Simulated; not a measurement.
# Scatterers in a linear Zn chain, part 3 of 5

Wanted: T(E), conductance and thermopower of the chain with each of a few defects.

DFT PBE, plane waves, PAW; relaxation of a chain's period (the session's first sound run).

So far, conductance of the lead as this run defines it (G₀): step 3 (the perfect wire) 0.208.

### 5. Transmission, 16 atoms, spin collinear, defect NO placed at the side, top site

This step: DFT PBE, plane waves, PAW; transmission of a junction in a chain.

The cell is now read as a scatterer between two semi-infinite leads, named by two sites one period apart. The scattering states in its self-consistent potential are matched to the leads' states at each energy. One point across is taken, as for a wire in vacuum.

File input.yaml:

```yaml
crystal:
  lattice:
    - [7.5, 0.0, 0.0]
    - [0.0, 7.5, 0.0]
    - [0.0, 0.0, 35.9613470535]
  atoms:
    - { symbol: Zn, position: [0.5, 0.5, 0.0] }
    - { symbol: Zn, position: [0.5, 0.5, 0.071428571] }
    - { symbol: Zn, position: [0.5, 0.5, 0.142857143] }
    - { symbol: Zn, position: [0.5, 0.5, 0.214285714] }
    - { symbol: Zn, position: [0.5, 0.5048275062, 0.2872550728] }
    - { symbol: Zn, position: [0.5, 0.5120968578, 0.3599230538] }
    - { symbol: Zn, position: [0.5, 0.5277138512, 0.4314107681] }
    - { symbol: Zn, position: [0.5, 0.5473632969, 0.4999865524] }
    - { symbol: Zn, position: [0.5, 0.4767078941, 0.5689857521] }
    - { symbol: Zn, position: [0.5, 0.4983043873, 0.6400257665] }
    - { symbol: Zn, position: [0.5, 0.5006222979, 0.7126030344] }
    - { symbol: Zn, position: [0.5, 0.5, 0.785714286] }
    - { symbol: Zn, position: [0.5, 0.5, 0.857142857] }
    - { symbol: Zn, position: [0.5, 0.5, 0.928571429] }
    - { symbol: "N", position: [0.5, 0.7749720983, 0.5301792149], spin: 0.71 }
    - { symbol: O, position: [0.5, 0.8473808509, 0.5604722415], spin: 0.69 }
magnetization:
  spin_polarized: true
kpoints:
  mp_grid: { grid: [1, 1, 4] }
scf:
  occupations: { method: fermi_dirac, width: 0.05 }
hamiltonian:
  xc: pbe
output:
  transmission:
    e_range: [-2, 2]
    de: 0.035
    kmesh: [1, 1]
    reduced_basis: true
    leads: [[13, 0]]
  dos: { projected: true, e_range: [-4, 3] }
  write_potential: true
  write_density: true
  volumetric_format: npy
  elf: true
```

Run with:

```sh
$ dft run input.yaml --threads 4 --pin off --max-ram 8192MiB --backend cpu --events-out ev --progress --plain --runs-dir out
```

Numbers of over 12 decimals in the logs are rounded to 6 here.

The program printed:

```text
[...]
Crystal: 16 atoms, lattice volume = 2022.826 Å³
Basis set: ecut = 420 eV, 39561 PW (Γ)
Bands: 109, of which v1, the nominal top of the filled ones, is band 90 counted from 1 (89 counted from 0)
Symmetry: 2 space group operations
[...]
k-points: 3 of 4 (time reversal used)
[...]
Starting moments: Σ|m| = 1.4 μB on 2 of 16 sites
[...]
SCF iter   1: F=—  HF=-47407.178650 eV  |F-HF|=—  |Δ(HF+E_count)|=         —  Δρ=2.07e-2 (↑1.15e-2 ↓2.07e-2)  dr2=6.13e1  dr2_m=6.27e-1  M=0.110 μB ∫|m|=0.283 μB  β_m=0.30  ethr=3.10e-3  ⟨swp⟩=15.2  Hψ=3861  notcnv=0
[...]
SCF iter   2: F=—  HF=-47401.986584 eV  |F-HF|=—  |Δ(HF+E_count)|=    5.19e0  Δρ=5.91e-3 (↑4.87e-3 ↓5.91e-3)  dr2=2.23e0  dr2_m=1.69e-1  M=1.003 μB ∫|m|=1.392 μB  β_m=1.00  ethr=3.10e-3  ⟨swp⟩=2.8  Hψ=1409  notcnv=0  defer=44
[...]
spin-set hold released at iteration 2 (site moments show no strong build): the magnetisation degrees of freedom join the quasi-Newton model from the next iteration; the mixer history was kept
SCF iter   3: F=—  HF=-47401.972259 eV  |F-HF|=—  |Δ(HF+E_count)|=   1.43e-2  Δρ=3.15e-3 (↑3.02e-3 ↓3.15e-3)  dr2=7.87e-1  dr2_m=1.20e-2  M=1.039 μB ∫|m|=1.532 μB  β_m=0.30  ethr=1.25e-3  ⟨swp⟩=3.3  Hψ=1417  notcnv=0  defer=16
[...]
SCF iter  19: F=-47402.029183 eV  HF=-47402.029183 eV  |F-HF|=3.57e-8  |Δ(HF+E_count)|=   4.43e-8  Δρ=7.00e-7 (↑4.82e-7 ↓7.00e-7)  dr2=4.17e-8  dr2_m=9.31e-10  M=1.075 μB ∫|m|=1.620 μB  ethr=3.11e-11  ⟨swp⟩=4.2  Hψ=1870  notcnv=0
SCF 1 converged in 19 iterations: F = -47402.029183 eV  dr2 = 4.17e-8
[...]
transmission: 92 of 552 steps passed
transmission: 138 of 552 steps passed
[...]
transmission: 552 of 552 steps passed
WARN: The output density's exchange-correlation potential varies sharply where the density is thin. Do not read a vacuum level from v_tot or v_xc, or from such a field of the output density. On a cell that repeats whose density bears no net charge and no dipole along the vacuum's axis use v_es (v_loc + v_h of the components); under efield.dipole_correction with no amplitude use v_es + v_field, which holds any externa [...]
Second SCF, for the conductance: iteration 1, dr2 1.367e-2 eV
Second SCF, for the conductance: iteration 2, dr2 4.357e-2 eV
Second SCF, for the conductance: iteration 3, dr2 1.592e-3 eV
Second SCF, for the conductance: iteration 4, dr2 2.294e-4 eV
Second SCF, for the conductance: iteration 5, dr2 6.004e-5 eV
Second SCF, for the conductance: iteration 6, dr2 8.940e-6 eV
Second SCF, for the conductance: iteration 7, dr2 2.861e-6 eV
Second SCF, for the conductance: iteration 8, dr2 2.086e-6 eV
Second SCF, for the conductance: iteration 9, dr2 3.782e-7 eV
Second SCF, for the conductance: iteration 10, dr2 3.432e-7 eV
Second SCF, for the conductance: iteration 11, dr2 5.551e-8 eV
Second SCF, for the conductance: iteration 12, dr2 1.280e-7 eV
Second SCF, for the conductance: iteration 13, dr2 9.924e-9 eV
transmission: 92 of 552 steps passed
transmission: 138 of 552 steps passed
[...]
transmission: 552 of 552 steps passed
SCF converged after 19 iterations
Magnetization: 1.0746 μB (90.0373 up, 88.9627 down)
Absolute magnetization: 1.6231 μB (∫|ρ↑−ρ↓|, with the PAW one-centre terms)
[...]
Per-site moments (μB) at R_I (Å): [(-0.00494525, 1.059575), (-0.0045553, 1.059575), (-0.00436938, 1.059575), (-0.00443061, 1.059575), (-0.00487831, 1.078195), (-0.00507758, 1.061553), (-0.00437884, 1.019072), (0.011247, 0.834532), (-0.00662014, 1.046619), (-0.00850647, 1.055927), (-0.00814398, 1.076639), (-0.00717909, 1.059575), (-0.00626546, 1.059575), (-0.00550836, 1.059575), (0.270943, 0.502110), (0.264661, 0.502110)]
Free energy (F): -47402.029183 eV
[...]
Internal energy: -47401.996392 eV  (E = F + TS)
E sigma→0 (E₀):  -47402.012788 eV
Entropy (-TS):   -0.032791 eV (-2.049 meV/atom)
Fermi energy:    -1.104874 eV
[...]
--- Band table (eV; the first three rows and the last of 6) ---
  k-point 0 ↑: bands = [... 86 lower, -2.4005, -2.1973, -1.7374, -1.3808, -0.9074, -0.9062, -0.7224, -0.7207, ... 15 higher]
  k-point 1 ↑: bands = [... 86 lower, -2.6299, -1.9805, -1.7374, -1.4314, -0.9072, -0.9063, -0.7305, -0.7242, ... 15 higher]
  k-point 2 ↑: bands = [... 86 lower, -2.8836, -1.8043, -1.7374, -1.5223, -0.9070, -0.9066, -0.7985, -0.7260, ... 15 higher]
  k-point 2 ↓: bands = [... 86 lower, -2.8572, -1.6514, -1.5157, -0.9181, -0.9173, -0.7475, -0.7290, -0.5616, ... 15 higher]
--- Transmission ---
  basis      : 497 plane waves across, 46 finite elements along
  points     : 1, standing for a mesh of 1 x 1
  unconverged: the k-mesh may be too coarse, since an axis without vacuum has one point: set a kmesh with more there, and mesh_tolerance
  filling    : by the input's occupations and mesh, since a second SCF (13 iterations) under fermi_dirac of width 0.025852 eV on a mesh of 1 x 1 x 11 was given up (it leaves the leads farther from neutral, as where the junction pins its level). The conductance of leads with a gap can be off by orders of magnitude
[...]
crystal 0  : Zn1, at the sites [13, 0], period 2.5687 Å, over 17.98 Å; its Hamiltonian steps by up to 15.8 meV
[...]
filled         : 7.7 meV under the level at which it is neutral
    channels       : 0.000000e0 up, 0.000000e0 down
[...]
slowest decay  : 0.0131 /Å at (0.0000, 0.0000)
  junction   : crystal 0 to crystal 0, 0.59 to 33.98 Å
    transmission   : 0.000000e0 up, 0.000000e0 down
    error estimate : 8.543126e-13 up, 0.000000e0 down from the reduction of the transverse basis, at the most 3.578422e-4 at 1.885000 eV
    conductance    : 7.3953e12 S/m² at 300 K (7.4352e12 on every other energy)
    error estimate : 0.5 % from the energy spacing and 0.0 % from band edges of the leads and from resonances (wavevectors taken as independent; lower de), 0.3 % from the reduction of the transverse basis, 90.3 % from the steps of its leads' Hamiltonians or their offsets (lay more layers), 23.4 % from the distance to neutral
    resistance     : 3.7163e-2 Ω µm² beyond half of each lead's own
```

Wall time 5.9 min (4 threads of Arm Neoverse V2, shared host); peak memory 5.3 GiB; 22 min of CPU time.

This step gave:

```yaml
energy_at_zero_smearing: -47402.0128 eV
total_moment: 1.075 μB
absolute_moment: 1.623 μB
transmission_at_the_energy_nearest_the_fermi_level_spin_up: 0
transmission_at_the_energy_nearest_the_fermi_level_spin_down: 0
channels_at_the_energy_nearest_the_fermi_level_spin_up: 0
channels_at_the_energy_nearest_the_fermi_level_spin_down: 0
step_of_the_lead_s_hamiltonian: 15.8 meV
slowest_decay_in_the_lead_at_the_energy_nearest_the_fermi_level: 0.0131 Å⁻¹
conductance_of_the_junction: 0.05369 G₀
```

Transmission against energy, zero at the Fermi level:

| energy (eV) | spin up | spin down |
| --- | --- | --- |
| -2.000 | 0.941 | 0.897 |
| -1.790 | 0.914 | 0.897 |
| -1.615 | 0.877 | 0.884 |
| -1.405 | 0.827 | 0.865 |
| -1.195 | 0.781 | 0.852 |
| -0.985 | 0.732 | 0.852 |
| -0.810 | 0.673 | 0.862 |
| -0.600 | 0.538 | 0.884 |
| -0.390 | 0.286 | 0.906 |
| -0.215 | 0.0579 | 0.914 |
| -0.005 | 0 | 0 |
| 0.205 | 3.0e-5 | 2.3e-4 |
| 0.415 | 0.00207 | 0.0444 |
| 0.590 | 0.0171 | 0.478 |
| 0.800 | 0.788 | 0.329 |
| 1.010 | 1.07 | 0.613 |
| 1.185 | 1.24 | 0.782 |
| 1.395 | 1.45 | 0.880 |
| 1.605 | 1.63 | 0.968 |
| 1.815 | 1.74 | 1.11 |

Open channels of the lead against energy, zero at the Fermi level:

| energy (eV) | spin up | spin down |
| --- | --- | --- |
| -2.000 | 1 | 1 |
| -1.790 | 1 | 1 |
| -1.615 | 1 | 1 |
| -1.405 | 1 | 1 |
| -1.195 | 1 | 1 |
| -0.985 | 1 | 1 |
| -0.810 | 1 | 1 |
| -0.600 | 1 | 1 |
| -0.390 | 1 | 1 |
| -0.215 | 1 | 1 |
| -0.005 | 0 | 0 |
| 0.205 | 2 | 2 |
| 0.415 | 2 | 2 |
| 0.590 | 2 | 2 |
| 0.800 | 3 | 3 |
| 1.010 | 3 | 3 |
| 1.185 | 3 | 3 |
| 1.395 | 3 | 3 |
| 1.605 | 3 | 3 |
| 1.815 | 4 | 4 |

Projected DOS an atom over height of the atomic layer and energy from the Fermi level. Layers: Zn Zn Zn Zn Zn Zn Zn Zn N ZnO Zn Zn Zn Zn Zn (hydrogen named only where alone); broadened by a Gaussian of 0.15 eV, since few k-points sample the long cell.

Values in states/eV, 22 rows by 15 columns, each cell a mean:
```
0.09 0.11 0.13 0.13 0.13 0.12 0.12 0.14 0.40 0.16 0.05 0.04 0.04 0.05 0.07
0.13 0.15 0.16 0.16 0.16 0.16 0.16 0.22 0.65 0.24 0.07 0.06 0.07 0.09 0.11
0.14 0.14 0.14 0.13 0.12 0.11 0.12 0.17 1.01 0.39 0.16 0.14 0.14 0.14 0.14
0.09 0.08 0.08 0.07 0.06 0.05 0.06 0.08 1.21 0.46 0.16 0.14 0.13 0.12 0.11
0.06 0.05 0.04 0.04 0.04 0.04 0.04 0.06 0.82 0.30 0.11 0.10 0.08 0.07 0.06
0.02 0.02 0.02 0.02 0.02 0.02 0.02 0.03 0.24 0.09 0.04 0.03 0.03 0.02 0.02
0.02 0.01 0.01 0.01 0.02 0.03 0.05 0.11 0.34 0.15 0.06 0.05 0.04 0.03 0.02
0.04 0.03 0.03 0.03 0.03 0.05 0.09 0.19 0.82 0.35 0.11 0.08 0.07 0.06 0.05
0.12 0.12 0.11 0.09 0.07 0.06 0.07 0.14 1.53 0.58 0.06 0.05 0.06 0.08 0.10
0.20 0.20 0.18 0.13 0.08 0.07 0.10 0.23 0.68 0.31 0.07 0.05 0.07 0.12 0.17
0.12 0.13 0.13 0.11 0.09 0.07 0.09 0.17 0.13 0.11 0.08 0.08 0.09 0.10 0.11
0.06 0.10 0.17 0.21 0.20 0.15 0.11 0.16 0.13 0.12 0.15 0.21 0.21 0.16 0.09
0.08 0.13 0.21 0.24 0.19 0.12 0.13 0.27 0.12 0.11 0.14 0.21 0.24 0.19 0.11
0.17 0.12 0.12 0.17 0.21 0.18 0.13 0.21 0.08 0.15 0.22 0.17 0.12 0.14 0.18
0.25 0.14 0.11 0.22 0.28 0.21 0.16 0.31 0.10 0.19 0.34 0.21 0.09 0.15 0.27
0.18 0.19 0.15 0.16 0.25 0.22 0.13 0.32 0.08 0.18 0.25 0.15 0.17 0.19 0.17
0.17 0.38 0.23 0.09 0.34 0.37 0.11 0.43 0.10 0.28 0.25 0.10 0.31 0.33 0.10
0.20 0.21 0.24 0.15 0.21 0.33 0.11 0.39 0.09 0.25 0.17 0.17 0.27 0.18 0.17
0.36 0.06 0.41 0.33 0.09 0.51 0.18 0.45 0.11 0.38 0.07 0.37 0.38 0.06 0.38
0.23 0.26 0.17 0.37 0.12 0.35 0.25 0.35 0.09 0.33 0.09 0.43 0.16 0.24 0.26
0.22 0.49 0.08 0.49 0.24 0.30 0.43 0.35 0.10 0.39 0.16 0.60 0.06 0.48 0.25
0.53 0.25 0.61 0.17 0.81 0.11 0.85 0.35 0.11 0.38 0.52 0.41 0.43 0.45 0.31
```
Columns: height of the atomic layer (Å) from 0 to 33.4 (not evenly spaced); rows upwards: energy from the Fermi level (eV) from -3.98 to 1.47.

Spin density in the cb plane at fractional x = 0.500, with atoms of Zn and N and O within 0.2 Å of it.

Ten even steps from '0' (-0.02 e/Å³) to '9' (0.40 e/Å³), each cell a mean:
```
00000000000000000000000000000000000000000000
00000000000000000000000000430000000000000000
00000000000000000000001311790000000000000000
00000000000000000000002840292000000000000000
00000000000000000000000472021000000000000000
00000000000000000000000252000000000000000000
00000000000000000000000111000000000000000000
00000000000000000000000000000000000000000000
00000000000000000000000000000000000000000000
00000000000000000000000000000000000000000000
00000000000000000000000000000000000000000000
00000000000000000000000000000000000000000000
00000000000000000000000000000000000000000000
00000000000000000000000000000000000000000000
00000000000000000000000000000000000000000000
00000000000000000000000000000000000000000000
00000000000000000000000000000000000000000000
00000000000000000000000000000000000000000000
00000000000000000000000000000000000000000000
00000000000000000000000000000000000000000000
```
Columns run along c (16.0 Å, from fractional 0.29 to 0.74 of the cell), rows up along b (7.5 Å). Atoms in or near the plane, at fractional coordinates: Zn at (0.36, 0.51), Zn at (0.43, 0.53), Zn at (0.50, 0.55), Zn at (0.57, 0.48), Zn at (0.64, 0.50), Zn at (0.71, 0.50), N at (0.53, 0.77), O at (0.56, 0.85).

Electrostatic potential energy in the cb plane at fractional x = 0.500, with atoms of Zn and N and O within 0.2 Å of it. With pseudopotentials it is smooth inside the atoms' cores, unlike the true potential.

Ten even steps from '0' (-45 eV) to '9' (3 eV), each cell a mean:
```
99999999999999999999999999999999999999999999
99999999999999999999999997326999999999999999
99999999999999999999998642003899999999999999
99999999999999999999995000004999999999999999
99999999999999999999994001458999999999999999
99999999999999999999987225899999999999999999
88999988899987789998657788999999998899999888
57899754589863347884213789877899976578997656
13788410268841015872001588533589841137984113
01687300158830004873002686200268620026872001
02688410268852136886335886200268720026873001
35899754689986678998878997411479853358986335
88999988899998899999999999766799987789998878
99999999999999999999999999999999999999999999
99999999999999999999999999999999999999999999
99999999999999999999999999999999999999999999
99999999999999999999999999999999999999999999
99999999999999999999999999999999999999999999
99999999999999999999999999999999999999999999
99999999999999999999999999999999999999999999
```
Columns run along c (16.0 Å, from fractional 0.29 to 0.74 of the cell; values clipped at the 3rd and 97th percentile), rows up along b (7.5 Å). Atoms in or near the plane, at fractional coordinates: Zn at (0.36, 0.51), Zn at (0.43, 0.53), Zn at (0.50, 0.55), Zn at (0.57, 0.48), Zn at (0.64, 0.50), Zn at (0.71, 0.50), N at (0.53, 0.77), O at (0.56, 0.85).

Valence density in the cb plane at fractional x = 0.500, with atoms of Zn and N and O within 0.2 Å of it. It is the smooth field of the valence electrons, not physical close to the nuclei.

Ten steps, logarithmic in the rise over the least value, from '0' (0 e/Å³) to '9' (33 e/Å³), each cell a mean:
```
00000000000000000000000001121000000000000000
00000000000000000000000112453100000000000000
00000000000000000000001334664200000000000000
00000000000000000000013455564100000000000000
00000000000000000000013554432100000000000000
00000000000000000000012443110000000000000000
00000000000001110001222221100000000000000000
21100123210113431112563111111000012210001221
64111267521137862114895211233211135531112564
96211389721138972114785212488421159952114896
74211267521124541112332112599521148842113785
32100122210011210001111001355311123321011332
10000000000000000000000000122100001100000110
00000000000000000000000000000000000000000000
00000000000000000000000000000000000000000000
00000000000000000000000000000000000000000000
00000000000000000000000000000000000000000000
00000000000000000000000000000000000000000000
00000000000000000000000000000000000000000000
00000000000000000000000000000000000000000000
```
Columns run along c (16.0 Å, from fractional 0.29 to 0.74 of the cell), rows up along b (7.5 Å). Atoms in or near the plane, at fractional coordinates: Zn at (0.36, 0.51), Zn at (0.43, 0.53), Zn at (0.50, 0.55), Zn at (0.57, 0.48), Zn at (0.64, 0.50), Zn at (0.71, 0.50), N at (0.53, 0.77), O at (0.56, 0.85).

By hand: the program gives 7.3953 × 10^12 S/m² over the cell's cross-section of 56.25 Å² = 5.625 × 10^-19 m², so one cell conducts 4.160 × 10^-6 S. Divided by G0 = 2e²/h = 7.748 × 10^-5 S this is 0.0537 G0, a resistance of 240 kΩ.

The conductance is 0.0537 G₀, with 0 spin-up and 0 spin-down channels open in the lead; the transmission at the nearest energy alone would give 0 G₀, so T(E) varies within the thermal window. The lead's Hamiltonian steps by 15.8 meV, which the program lets pass, though it counts in the error estimate. The largest term of the program's error estimate is 90 %.

[end of part 3 of 5]

[Logs are printed without paths, hosts, clocks, repeated set-up lines and the standing remarks that a program may print on its own settings, such as how far it seeks lower states.]

[Hosts, paths, dates, database ids (printed as entryN), source tags and the programs' standing remarks are cut or masked in the printed files.]
